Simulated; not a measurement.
## Li(110) / 4.5 Å vacuum / Li(110): how long must the leads be?

A convergence test of lead length for Li(110) / 4.5 Å vacuum / Li(110).

Program: an electronic-structure code. Level of theory: plane-wave DFT, PBE, PAW files; density and current solved under bias between two reservoirs (Landauer), atoms on ideal sites. Results are calculated unless marked as measured.

**1. The structure**

The cell holds 16 atoms: 16 Li. Cell: a = 3.040 Å, b = 3.040 Å, c = 53.247 Å, α = 90.0°, β = 90.0°, γ = 109.5°. It derives from Li. Regions: left lead, 8 atoms (8 Li); right lead, 8 atoms (8 Li). Vacuum lies along c.

Structure file:

```cif
data_structure
_symmetry_space_group_name_H-M 'P 1'
_symmetry_Int_Tables_number 1
_cell_length_a 3.0397
_cell_length_b 3.0397
_cell_length_c 53.2472
_cell_angle_alpha 90.000
_cell_angle_beta 90.000
_cell_angle_gamma 109.471
_cell_volume 463.87
loop_
_atom_site_label
_atom_site_type_symbol
_atom_site_fract_x
_atom_site_fract_y
_atom_site_fract_z
_atom_site_occupancy
Li1 Li 0.00000 0.00000 0.13146 1
Li2 Li 0.50000 0.50000 0.17807 1
Li3 Li 0.00000 0.00000 0.22469 1
Li4 Li 0.50000 0.50000 0.27130 1
Li5 Li 0.00000 0.00000 0.31791 1
Li6 Li 0.50000 0.50000 0.36452 1
Li7 Li 0.00000 0.00000 0.41113 1
Li8 Li 0.50000 0.50000 0.45774 1
Li9 Li 0.50000 0.50000 0.54226 1
Li10 Li 0.00000 0.00000 0.58887 1
Li11 Li 0.50000 0.50000 0.63548 1
Li12 Li 0.00000 0.00000 0.68209 1
Li13 Li 0.50000 0.50000 0.72870 1
Li14 Li 0.00000 0.00000 0.77531 1
Li15 Li 0.50000 0.50000 0.82193 1
Li16 Li 0.00000 0.00000 0.86854 1
```

**2. Leads of 17.4 Å**

The density is solved on a 7×7 mesh with one point along the slab's normal, since vacuum closes the cell; the transmission takes a finer 14×14 mesh, because tunnelling weighs small parts of the zone. The current is taken at 300 K, and the energy step of 0.036 eV resolves that Fermi function; the density is filled with the wider smearing of 0.1 eV, which the coarser mesh needs. The outer part of each lead acts as a reservoir. Here each lead spans 17.4 Å between its outer planes; longer leads screen the junction better and cost more bands and plane waves.

Input file input.yaml:

```yaml
crystal:
  lattice:
    - [1.755, -2.481944802, 0.0]
    - [1.755, 2.481944802, 0.0]
    - [0.0, 0.0, 53.2472272275]
  atoms:
    - { symbol: Li, position: [0.0, 0.0, 0.1314622444] }
    - { symbol: Li, position: [0.5, 0.5, 0.1780739636] }
    - { symbol: Li, position: [0.0, 0.0, 0.2246856827] }
    - { symbol: Li, position: [0.5, 0.5, 0.2712974019] }
    - { symbol: Li, position: [0.0, 0.0, 0.3179091211] }
    - { symbol: Li, position: [0.5, 0.5, 0.3645208402] }
    - { symbol: Li, position: [0.0, 0.0, 0.4111325594] }
    - { symbol: Li, position: [0.5, 0.5, 0.4577442786] }
    - { symbol: Li, position: [0.5, 0.5, 0.5422557214] }
    - { symbol: Li, position: [0.0, 0.0, 0.5888674406] }
    - { symbol: Li, position: [0.5, 0.5, 0.6354791598] }
    - { symbol: Li, position: [0.0, 0.0, 0.6820908789] }
    - { symbol: Li, position: [0.5, 0.5, 0.7287025981] }
    - { symbol: Li, position: [0.0, 0.0, 0.7753143173] }
    - { symbol: Li, position: [0.5, 0.5, 0.8219260364] }
    - { symbol: Li, position: [0.0, 0.0, 0.8685377556] }
kpoints:
  mp_grid: { grid: [7, 7, 1] }
hamiltonian:
  xc: pbe
scf:
  occupations: { method: fermi_dirac, width: 0.1 }
  max_iter: 80
output:
  current_voltage:
    leads: [[3, 5], [11, 13]]
    bias: [0.5]
    kmesh: [14, 14]
    de: 0.036
    electrode_ends: [7, 8]
  write_potential: true
  write_density: true
  volumetric_format: npy
```

Started as:

```sh
$ dft run input.yaml --threads 8 --pin off --max-ram 14336MiB --backend cpu --events-out ev --progress --plain --runs-dir out
```

Numbers of over 12 decimals in the logs are rounded to 6 here.

The log of the run:

```text
Engine: dft, aarch64-unknown-linux-gnu
Pseudopotentials: kind: paw
Pseudopotential: Li, paw, valence charge 3, recommended cutoff 420 eV (normal), Li.paw
Functional definition: PBE
  parameter kappa = 0.804
  parameter beta = 0.066725
  exchange = pbe_x(kappa = kappa, mu = beta*pi^2/3)
  correlation = pbe_c(beta = beta)
Crystal: 16 atoms, lattice volume = 463.870 Å³
Basis set: ecut = 420 eV, 8985 PW (Γ)
Bands: 40, of which v1, the nominal top of the filled ones, is band 24 counted from 1 (23 counted from 0)
Symmetry: 8 space group operations
Space group: Cmmm (ITA 65), of the structure as read, at distance tolerance 7.7e-5 Å
k-points: 16 of 49
Non-local potential: Li, projectors of the file, l = 0: 3, l = 1: 2, l = 2: 1
PAW form: soft (Blöchl's): semilocal exchange-correlation on the pseudo side does not see the compensation charge
PAW one-centre angular grid: Li, 110 points (default); XC on 64 Gauss nodes
Initial density: superposition of atomic densities (neutral atoms: chi_scale 0, normalization atom), corrected by the library's trained network
Initial wavefunctions: pseudopotential atomic-orbital guess
Functional: x = pbe(κ = 0.804, μ = 0.219515), c = pbe(β = 0.066725)
SCF iter   1: F=—  HF=-3274.213326 eV  |F-HF|=—  |Δ(HF+E_count)|=         —  Δρ=8.73e-4  dr2=6.59e-1  ethr=1.77e-3  ⟨swp⟩=11.9  Hψ=4223  notcnv=0  defer=7
preconditioner: auto → LDOS  [metal: Δε(μ)=0.007 eV  Ē_g=3.638 eV  σ=0.100 eV  W_gap=0.02  n_scr=30 (ndim 8)  ℏωp=6.9 eV  f_vac=0.182  D(μ)=7.38/eV (n_scr^D=28)  β→1.0]
SCF iter   2: F=—  HF=-3274.208120 eV  |F-HF|=—  |Δ(HF+E_count)|=   5.21e-3  Δρ=3.71e-4  dr2=7.41e-3  ethr=1.37e-3  ⟨swp⟩=1.4  Hψ=790  notcnv=0  defer=10
SCF iter   3: F=—  HF=-3274.208289 eV  |F-HF|=—  |Δ(HF+E_count)|=   1.69e-4  Δρ=1.10e-4  dr2=2.94e-4  ethr=1.54e-5  ⟨swp⟩=1.6  Hψ=635  notcnv=0  defer=10
SCF iter   4: F=—  HF=-3274.208338 eV  |F-HF|=—  |Δ(HF+E_count)|=   4.89e-5  Δρ=3.08e-5  dr2=1.61e-5  ethr=6.12e-7  ⟨swp⟩=1.6  Hψ=666  notcnv=0  defer=10
SCF iter   5: F=—  HF=-3274.208324 eV  |F-HF|=—  |Δ(HF+E_count)|=   1.36e-5  Δρ=9.36e-6  dr2=1.86e-6  ethr=3.36e-8  ⟨swp⟩=1.9  Hψ=727  notcnv=0  defer=10
SCF iter   6: F=-3274.208324 eV  HF=-3274.208324 eV  |F-HF|=7.59e-9  |Δ(HF+E_count)|=   1.96e-7  Δρ=1.03e-6  dr2=3.50e-8  ethr=2.08e-10  ⟨swp⟩=10.9  Hψ=2470  notcnv=0
SCF 1 converged in 6 iterations: F = -3274.208324 eV  dr2 = 3.50e-8
  greatest PAW one-centre occupation: 1.000 electrons in one spin orbital (limit 2), on the Li atom at site 15 (counted from 0), in its partial waves of l = 0
bias +0 V, iteration  1: dr2 1.07e-3 eV, mean Fermi level -0.1352 eV
bias +0 V, iteration  2: dr2 2.33e-5 eV, mean Fermi level -0.1339 eV
bias +0 V, iteration  3: dr2 2.31e-6 eV, mean Fermi level -0.1337 eV
bias +0 V, iteration  4: dr2 1.11e-7 eV, mean Fermi level -0.1335 eV
bias +0 V, iteration  5: dr2 3.50e-9 eV, mean Fermi level -0.1335 eV
bias +0.5 V, iteration  1: dr2 3.73e1 eV, mean Fermi level -0.1393 eV
bias +0.5 V, iteration  2: dr2 1.24e-2 eV, mean Fermi level -0.1401 eV
bias +0.5 V, iteration  3: dr2 1.04e-3 eV, mean Fermi level -0.1362 eV
bias +0.5 V, iteration  4: dr2 1.23e-4 eV, mean Fermi level -0.1364 eV
bias +0.5 V, iteration  5: dr2 5.82e-6 eV, mean Fermi level -0.1363 eV
bias +0.5 V, iteration  6: dr2 1.66e-7 eV, mean Fermi level -0.1363 eV
bias +0.5 V, iteration  7: dr2 5.95e-9 eV, mean Fermi level -0.1363 eV
transmission: 162 of 1539 steps passed
transmission: 311 of 1539 steps passed
[...]
transmission: 1539 of 1539 steps passed
WARN: The output density's exchange-correlation potential varies sharply where the density is thin. Do not read a vacuum level from v_tot or v_xc, or from such a field of the output density. On a cell that repeats whose density bears no net charge and no dipole along the vacuum's axis use v_es (v_loc + v_h of the components); under efield.dipole_correction with no amplitude use v_es + v_field, which holds any externa [...]
SCF converged after 6 iterations
Free energy (F): -3274.208324 eV
Harris-Foulkes:  -3274.208324 eV  (|F-HF|=7.59e-9)
Internal energy: -3273.963262 eV  (E = F + TS)
E sigma→0 (E₀):  -3274.085793 eV
Entropy (-TS):   -0.245062 eV (-15.316 meV/atom)
Fermi energy:    -0.135651 eV
--- Per-component energies (eV) ---
  E_band       = -1522.535825
  E_kinetic    = 334.349015
  E_local      = -10754.729129  (includes V_loc(G=0)·N_el)
  E_nonlocal   = -532.451050
  E_hartree    = 4917.978563
  E_xc         = -158.197208
  E_vxc        = -203.546917  (∫ρ·V_xc dr)
  E_paw        = -335.989393  (= ΣΔE_a)
  E_vpaw       = -202.106922  (= ΣTr[D̂ρ^β])
  E_aug_tail   = 0.000197  (compensation charges beyond the density's cutoff)
  E_ewald      = 3255.075743
  E_smearing   = -0.245062  (= −TS)
  E_closure    = 0.000000  (closes the sum)
  Σ components = -3274.208324   (vs F -3274.208324, Δ=0.00e0)
--- Band table (eV; the first three rows and the last of 16) ---
  k-point 0: bands = [... 20 lower, -3.1276, -3.0881, -2.7182, -2.6477, -2.2027, -2.0853, -1.5899, -1.3978, ... 12 higher]
  k-point 1: bands = [... 20 lower, -2.8424, -2.8040, -2.4313, -2.3628, -1.9119, -1.7979, -1.2910, -1.1045, ... 12 higher]
  k-point 2: bands = [... 20 lower, -1.9955, -1.9604, -1.5882, -1.5261, -1.0704, -0.9684, -0.4436, -0.2793, ... 12 higher]
  k-point 15: bands = [... 20 lower, 0.1714, 0.2028, 0.6395, 0.6926, 1.2353, 1.3179, 1.9547, 2.0794, ... 12 higher]
--- Current–voltage curve ---
  leads      : [3, 5] from 7.00 to 24.37 and [11, 13] from 28.87 to 46.25 Å, reservoirs outside 18.06 and 35.19
  electrodes : end at 24.37 and 28.87 Å
  density    : 74 bands, filled at a thermal energy of 1.000e-1 eV; current at 300 K
  bias (V)   current (A)   every other point   every other energy   edges, levels   drop (V)   electrons moved   misfit (meV)   iterations
        +0      0.0000e0            0.0000e0             0.0000e0        0.0000e0     +0.000            0.00e0          525.3   5
      +0.5     1.2587e-5           1.2673e-5            1.2587e-5      6.9300e-10     +0.377           6.11e-3          557.0   7
  At 0 V the conductance is 2.6333e-5 S, 3.0228e14 S/m².
```

The job ended after 61 s (8 threads of Arm Neoverse V2, shared host; peak memory 2.1 GiB).

In the SCF lines HF is the Harris–Foulkes energy and dr2 the Hartree energy of the density residual, in eV; the loop may stop once dr2 is under the threshold and the program's other checks hold. Hψ counts applications of the Hamiltonian.

The run finished; it serves as a test, and its numbers are not taken as the result.

**3. Leads of 22.3 Å**

Here each lead spans 22.3 Å between its outer planes; longer leads screen the junction better and cost more bands and plane waves.

System of this step: Li(110) / 4.5 Å vacuum / Li(110). The cell holds 20 atoms: 20 Li. Its edges and angles: a = 3.040 Å, b = 3.040 Å, c = 63.175 Å, α = 90.0°, β = 90.0°, γ = 109.5°. It derives from Li. Regions: left lead, 10 atoms (10 Li); right lead, 10 atoms (10 Li). Vacuum lies along c.

Input file input.yaml:

```yaml
crystal:
  lattice:
    - [1.755, -2.481944802, 0.0]
    - [1.755, 2.481944802, 0.0]
    - [0.0, 0.0, 63.1750064354]
  atoms:
    - { symbol: Li, position: [0.0, 0.0, 0.1108033128] }
    - { symbol: Li, position: [0.5, 0.5, 0.150090128] }
    - { symbol: Li, position: [0.0, 0.0, 0.1893769432] }
    - { symbol: Li, position: [0.5, 0.5, 0.2286637584] }
    - { symbol: Li, position: [0.0, 0.0, 0.2679505735] }
    - { symbol: Li, position: [0.5, 0.5, 0.3072373887] }
    - { symbol: Li, position: [0.0, 0.0, 0.3465242039] }
    - { symbol: Li, position: [0.5, 0.5, 0.3858110191] }
    - { symbol: Li, position: [0.0, 0.0, 0.4250978343] }
    - { symbol: Li, position: [0.5, 0.5, 0.4643846495] }
    - { symbol: Li, position: [0.5, 0.5, 0.5356153505] }
    - { symbol: Li, position: [0.0, 0.0, 0.5749021657] }
    - { symbol: Li, position: [0.5, 0.5, 0.6141889809] }
    - { symbol: Li, position: [0.0, 0.0, 0.6534757961] }
    - { symbol: Li, position: [0.5, 0.5, 0.6927626113] }
    - { symbol: Li, position: [0.0, 0.0, 0.7320494265] }
    - { symbol: Li, position: [0.5, 0.5, 0.7713362416] }
    - { symbol: Li, position: [0.0, 0.0, 0.8106230568] }
    - { symbol: Li, position: [0.5, 0.5, 0.849909872] }
    - { symbol: Li, position: [0.0, 0.0, 0.8891966872] }
kpoints:
  mp_grid: { grid: [7, 7, 1] }
hamiltonian:
  xc: pbe
scf:
  occupations: { method: fermi_dirac, width: 0.1 }
  max_iter: 80
output:
  current_voltage:
    leads: [[4, 6], [14, 16]]
    bias: [0.5]
    kmesh: [14, 14]
    de: 0.036
    electrode_ends: [9, 10]
  write_potential: true
  write_density: true
  volumetric_format: npy
```

The log of the run:

```text
[...]
Crystal: 20 atoms, lattice volume = 550.357 Å³
Basis set: ecut = 420 eV, 10659 PW (Γ)
Bands: 50, of which v1, the nominal top of the filled ones, is band 30 counted from 1 (29 counted from 0)
Symmetry: 8 space group operations
[...]
k-points: 16 of 49
[...]
SCF iter   1: F=—  HF=-4092.984325 eV  |F-HF|=—  |Δ(HF+E_count)|=         —  Δρ=8.70e-4  dr2=9.54e-1  ethr=1.77e-3  ⟨swp⟩=13.4  Hψ=5225  notcnv=0  defer=15
[...]
SCF iter   6: F=-4092.978100 eV  HF=-4092.978100 eV  |F-HF|=2.77e-9  |Δ(HF+E_count)|=   4.82e-8  Δρ=1.22e-6  dr2=3.27e-8  ethr=1.67e-10  ⟨swp⟩=18.3  Hψ=3279  notcnv=0
SCF 1 converged in 6 iterations: F = -4092.978100 eV  dr2 = 3.27e-8
[...]
bias +0 V, iteration  1: dr2 1.05e-2 eV, mean Fermi level 0.0207 eV
bias +0 V, iteration  2: dr2 1.87e-5 eV, mean Fermi level 0.0229 eV
bias +0 V, iteration  3: dr2 1.26e-6 eV, mean Fermi level 0.0233 eV
bias +0 V, iteration  4: dr2 1.47e-7 eV, mean Fermi level 0.0235 eV
bias +0 V, iteration  5: dr2 1.26e-8 eV, mean Fermi level 0.0236 eV
bias +0.5 V, iteration  1: dr2 6.77e1 eV, mean Fermi level 0.0096 eV
bias +0.5 V, iteration  2: dr2 4.46e-1 eV, mean Fermi level 0.0148 eV
bias +0.5 V, iteration  3: dr2 3.04e-3 eV, mean Fermi level 0.0213 eV
bias +0.5 V, iteration  4: dr2 1.95e-5 eV, mean Fermi level 0.0207 eV
bias +0.5 V, iteration  5: dr2 2.65e-6 eV, mean Fermi level 0.0211 eV
bias +0.5 V, iteration  6: dr2 6.80e-7 eV, mean Fermi level 0.0211 eV
bias +0.5 V, iteration  7: dr2 3.60e-8 eV, mean Fermi level 0.0212 eV
transmission: 200 of 1938 steps passed
transmission: 388 of 1938 steps passed
[...]
transmission: 1938 of 1938 steps passed
[...]
SCF converged after 6 iterations
Free energy (F): -4092.978100 eV
[...]
Internal energy: -4092.657008 eV  (E = F + TS)
E sigma→0 (E₀):  -4092.817554 eV
Entropy (-TS):   -0.321092 eV (-16.055 meV/atom)
Fermi energy:    0.024369 eV
[...]
--- Band table (eV; the first three rows and the last of 16) ---
  k-point 0: bands = [... 26 lower, -2.8725, -2.8349, -2.5226, -2.4630, -2.1015, -2.0115, -1.6118, -1.4774, ... 16 higher]
  k-point 1: bands = [... 26 lower, -2.5872, -2.5506, -2.2358, -2.1779, -1.8117, -1.7243, -1.3166, -1.1861, ... 16 higher]
  k-point 2: bands = [... 26 lower, -1.7421, -1.7087, -1.3941, -1.3417, -0.9720, -0.8937, -0.4748, -0.3594, ... 16 higher]
  k-point 15: bands = [... 26 lower, 0.4433, 0.4731, 0.8447, 0.8896, 1.3308, 1.3950, 1.9008, 1.9906, ... 16 higher]
--- Current–voltage curve ---
[...]
electrodes : end at 29.34 and 33.84 Å
  density    : 86 bands, filled at a thermal energy of 1.000e-1 eV; current at 300 K
[...]
At 0 V the conductance is 2.6213e-5 S, 3.0090e14 S/m².
```

It took 75 s on 8 threads; peak memory 2.8 GiB.

Numbers from this step:

| Quantity | Value |
| --- | --- |
| free energy | -4092.9781 eV |
| energy at zero smearing | -4092.8176 eV |
| Fermi energy | 0.02437 eV |
| conductance at 0 V | 3.01e14 S/m² |
| conductance at 0 V per cell | 0.3383 G₀ |
| current at 0.5 V | 1.26e-5 A |
| voltage drop at 0.5 V | 0.3622 V |
| cell area | 8.712 Å² |
| I/V at the lowest positive bias, per cell | 0.3250 G₀ |

Cell area 8.712 Å². The current through one cell, I by bias:

```tsv
bias (V)	current through one cell, I (μA)
0.000	0
0.500	12.6
```

Curves for up to five of the biases; the window between the two Fermi levels is ±V/2. Table of transmission per spin, zone mean by energy, zero at the mean Fermi level; read off at these points:

```tsv
energy (eV)	0 V	0.5 V
-0.540	-	0.235
-0.504	-	0.241
-0.468	-	0.247
-0.432	-	0.250
-0.396	-	0.260
-0.360	-	0.268
-0.324	-	0.273
-0.288	0.285	0.281
-0.252	0.293	0.288
-0.216	0.300	0.292
-0.180	0.308	0.302
-0.144	0.312	0.308
-0.108	0.320	0.311
-0.072	0.327	0.320
-0.036	0.330	0.327
0.000	0.339	0.333
0.036	0.345	0.336
0.072	0.348	0.342
0.108	0.356	0.343
0.144	0.362	0.344
0.180	0.367	0.341
0.216	0.369	0.344
0.252	0.371	0.340
0.288	0.369	0.347
0.324	-	0.350
0.360	-	0.352
0.396	-	0.352
0.432	-	0.350
0.468	-	0.345
0.504	-	0.350
0.540	-	0.343
```

Open channels of the leads at 0 V, zone mean against energy, zero at the Fermi level:

```tsv
energy (eV)	channels left	channels right
-0.288	0.770	0.770
-0.252	0.801	0.801
-0.216	0.821	0.821
-0.180	0.821	0.821
-0.144	0.801	0.801
-0.108	0.821	0.821
-0.072	0.821	0.821
-0.036	0.842	0.842
0.000	0.883	0.883
0.036	0.883	0.883
0.072	0.862	0.862
0.108	0.883	0.883
0.144	0.883	0.883
0.180	0.903	0.903
0.216	0.903	0.903
0.252	0.903	0.903
0.288	0.883	0.883
```

Hartree potential energy less that at 0 V, planar mean, 0.5 V against z:

```tsv
z (Å)	Hartree potential energy less that at 0 V, planar mean, 0.5 V (eV)
2	0.100
4	0.197
6	0.254
8	0.246
10	0.243
12	0.233
14	0.221
16	0.198
18	0.182
20	0.188
22	0.186
24	0.193
26	0.188
28	0.181
30	0.179
32	-0.0289
34	-0.211
36	-0.186
38	-0.185
40	-0.175
42	-0.174
44	-0.201
46	-0.203
48	-0.205
50	-0.229
52	-0.240
54	-0.250
56	-0.252
58	-0.245
60	-0.160
62	-0.0599
```

The biased cycles converged, and the potential of a lead differs from one period to the next by at most 30 meV, within some hundredths of an eV as wanted.

[end of part 1 of 2]

[Logs are printed without paths, hosts, clocks, repeated set-up lines and the standing remarks that a program may print on its own settings, such as how far it seeks lower states.]

[Hosts, paths, dates, database ids (printed as entryN), source tags and the programs' standing remarks are cut or masked in the printed files.]
